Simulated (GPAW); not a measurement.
# Work function of honeycomb AsSb monolayer at several levels, part 2 of 2

Wanted: work functions and dipole of honeycomb AsSb monolayer, with the cost of each level. Where a layer proves gapped, the work function hangs on where the smearing puts the Fermi level, and the band edges take its place.

GPAW 26.7.0; GPAW, PAW setups; layer in a repeated cell with vacuum, relaxation of atoms and in-plane cell (the session's first sound run).

So far, upper work function (eV): step 3 (the slab's potential, PBE, GPAW) 4.61; step 6 (GPAW, PAW setups) 4.81; step 7 (revPBE) 4.50; step 8 (LDA) 4.87; step 9 (mode fd, grid spacing 0.18 Å, PBE, GPAW) 4.61.

## (10) Atomic orbitals: mode = "lcao"

Level of this step: GPAW, PAW setups; slab in vacuum (GPAW).

Atom-centred orbitals end a few angstrom from the surface, which tests how much the density's tail matters.

Input file run.py:

```python
import json
import numpy as np
from ase import Atoms
from gpaw import GPAW

slab = Atoms(
    ['Sb', 'As'],
    positions=[
        [1.92917, 1.11381, 9.00000],
        [-0.00000, 2.22761, 10.51210]],
    cell=[[3.85833, -0.0, 0.0], [-1.92917, 3.34142, 0.0], [0.0, 0.0, 19.5121]],
    pbc=[True, True, False])

slab.calc = GPAW(mode='lcao', basis='dzp', h=0.18, xc='PBE', kpts={'size': (9, 9, 1), 'gamma': True},
                 occupations={'name': 'fermi-dirac', 'width': 0.05}, nbands='120%',
                 convergence={'density': 1e-05}, maxiter=200,
                 poissonsolver={'dipolelayer': 'xy'},
                 symmetry={'tolerance': 1e-3}, txt='slab.txt')
result = {}
energy = slab.get_potential_energy()
fermi = slab.calc.get_fermi_level()
v = slab.calc.get_electrostatic_potential().mean((0, 1)) - fermi
n = slab.calc.get_pseudo_density().mean((0, 1))
L = slab.cell[2, 2]
z = np.arange(len(v)) * L / len(v)
low, high = slab.positions[:, 2].min(), slab.positions[:, 2].max()
below, above = np.interp([low - 6.8, high + 6.8], z, v)
slopes = [np.interp(x, z, np.gradient(v, z)) for x in (low - 6.8, high + 6.8)]
eps = np.array([[slab.calc.get_eigenvalues(k, s) for k in range(len(slab.calc.get_ibz_k_points()))]
                for s in range(slab.calc.get_number_of_spins())]) - fermi
top, bottom = eps[eps < 0].max(), eps[eps > 0].min()
dipole = slab.get_dipole_moment()[2]
print(f'energy {energy:.4f} eV, Fermi level {fermi:.4f} eV, dipole {dipole:.5f} e A')
print(f'potential 6.8 A off the faces, from the Fermi level: lower {below:.4f} eV, upper {above:.4f} eV')
print(f'slope of the potential there: lower {slopes[0]:.5f}, upper {slopes[1]:.5f} eV/A')
print(f'nearest levels on the mesh: {top:.4f} and {bottom:.4f} eV')
print('magnetic moment', round(slab.get_magnetic_moment(), 3))
result.update(energy=energy, fermi=fermi, dipole=dipole, below=below, above=above, slopes=slopes, edges=[top, bottom],
              z=z.tolist(), v=v.tolist(), n=n.tolist(), positions=slab.positions.tolist(),
              forces=slab.get_forces(apply_constraint=False).tolist(), moments=slab.get_magnetic_moments().tolist())
json.dump(result, open('result.json', 'w'))
```

Command:

```console
> OMP_NUM_THREADS=1 OPENBLAS_NUM_THREADS=1 python run.py
```

The program printed:

```text
energy -8.3444 eV, Fermi level -4.2477 eV, dipole -0.03312 e A
potential 6.8 A off the faces, from the Fermi level: lower 4.0162 eV, upper 4.4793 eV
slope of the potential there: lower 0.00000, upper 0.00000 eV/A
nearest levels on the mesh: -0.7806 and 0.8349 eV
magnetic moment 0.0
```

Elapsed: 28 s, on 1 thread of Arm Neoverse N1, shared host; peak memory 0.26 GiB.

Numbers from this step:

```yaml
dipole_along_the_normal: -0.03312 e·Å
levels_nearest_the_fermi_level_on_the_mesh: -0.7806, 0.8349 eV from the Fermi level
upper_work_function: 4.479 eV
lower_work_function: 4.016 eV
upper_ionisation_energy: 5.260 eV
```

Electrostatic potential energy of an electron (without an applied field's), less the Fermi level, planar mean against z:

z (Å), electrostatic potential energy of an electron (without an applied field's), less the Fermi level, planar mean (eV) and a bar from the least value:
```
      0.0        4.2 ##############################
      0.5        4.0 #############################
      1.0        4.0 #############################
      1.5        4.0 #############################
      2.0        4.0 #############################
      2.5        4.0 #############################
      3.0        4.0 #############################
      3.5        4.0 #############################
      4.0        4.0 #############################
      4.5        4.0 #############################
      5.0        4.0 #############################
      5.5        4.0 #############################
      6.0        4.0 #############################
      6.5        4.0 #############################
      7.0        3.9 #############################
      7.5        3.2 ############################
      8.0        0.6 #########################
      8.5       -7.3 #############
      9.0      -16.4 
      9.5       -9.2 ##########
     10.0       -6.9 ##############
     10.5      -12.1 ######
     11.0       -4.0 ##################
     11.5        2.2 ###########################
     12.0        4.0 #############################
     12.5        4.4 ##############################
     13.0        4.5 ##############################
     13.5        4.5 ##############################
     14.0        4.5 ##############################
     14.5        4.5 ##############################
     15.0        4.5 ##############################
     15.5        4.5 ##############################
     16.0        4.5 ##############################
     16.5        4.5 ##############################
     17.0        4.5 ##############################
     17.5        4.5 ##############################
     18.0        4.5 ##############################
     18.5        4.5 ##############################
     19.0        4.5 ##############################
```

The highest filled level lies 0.781 eV under the Fermi level, so the ionisation energy from the upper face is 4.479 + 0.781 = 5.260 eV, against 5.326 eV in the base run.

## (11) Cost and result by level

Times are for 1 thread of Arm Neoverse N1, shared host. The series side by side:

```tsv
no.	run	upper ionisation energy (eV)	time	memory (GiB)
1	pw	5.326	26 s	0.19
2	RPBE	5.248	26 s	0.19
3	vdW DF2	5.654	42 s	0.34
4	optPBE vdW	5.536	40 s	0.34
5	revPBE	5.243	26 s	0.19
6	LDA	5.548	24 s	0.18
7	fd	5.327	84 s	0.4
8	lcao	5.260	28 s	0.26
```

## (12) Side by side

Results and costs are gathered.

This step: comparison of work functions, dipole and cost (GPAW 26.7.0).

Ladder, by row:

```tsv
step	code	work function, upper (eV)	work function, lower (eV)	dipole (e Å)	wall time (s)	peak memory (GiB)	threads
pw	GPAW	4.609	4.271	-0.02423	26.3	0.19	1
RPBE	GPAW	4.503	4.155	-0.02499	26.33	0.19	1
vdW-DF2	GPAW	4.998	4.607	-0.02805	41.76	0.34	1
optPBE-vdW	GPAW	4.815	4.436	-0.02713	39.69	0.34	1
revPBE	GPAW	4.502	4.159	-0.02464	26.34	0.19	1
LDA	GPAW	4.869	4.54	-0.02359	24.01	0.18	1
fd	GPAW	4.609	4.273	-0.0241	83.63	0.4	1
lcao	GPAW	4.479	4.016	-0.03312	27.64	0.26	1
```

## (13) What came out

* work function, upper and lower face (Fermi level placed in the gap by the smearing): 4.609 and 4.271 eV
* ionisation energy from the upper face (highest filled level on the mesh): 5.33 eV
* electron affinity from the upper face (lowest empty Kohn-Sham level on the mesh): 3.84 eV
* dipole along the normal: -0.0242 e Å

In words: With plane waves and PBE the ionisation energy from the upper face is 5.33 eV and the Kohn-Sham electron affinity 3.84 eV. The two faces differ by 0.34 eV, the step that the slab's dipole makes (e p/(ε0 A) gives 0.34 eV), so the dipole layer is needed. The levels nearest the Fermi level on the mesh lie 1.49 eV apart, so the slab is gapped there: the smearing puts the Fermi level inside the gap, and from either face the ionisation energy is the work function plus 0.72 eV. Both are Kohn-Sham levels on the mesh, and semilocal gaps are too small, so the affinity tends to come out too large and the ionisation energy too small. Work functions of a gapped slab move with the place of the Fermi level in the gap; over the runs without a planted fault the highest filled level on the mesh lies 5.24 (revPBE) to 5.65 eV (vdW-DF2) under the upper vacuum level. With elements this heavy, spin-orbit coupling can move band edges by tenths of an eV. The relaxation of atoms and cell ran in a fully periodic cell without the dipole layer, so the atoms of this polar layer felt a small spurious field. The layer's cell and atoms come from the relaxation; spin-orbit coupling and temperature are left out.

[Logs are printed without paths, hosts, clocks, repeated set-up lines and the standing remarks that a program may print on its own settings, such as how far it seeks lower states.]

[Hosts, paths, dates, database ids (printed as entryN), source tags and the programs' standing remarks are cut or masked in the printed files.]
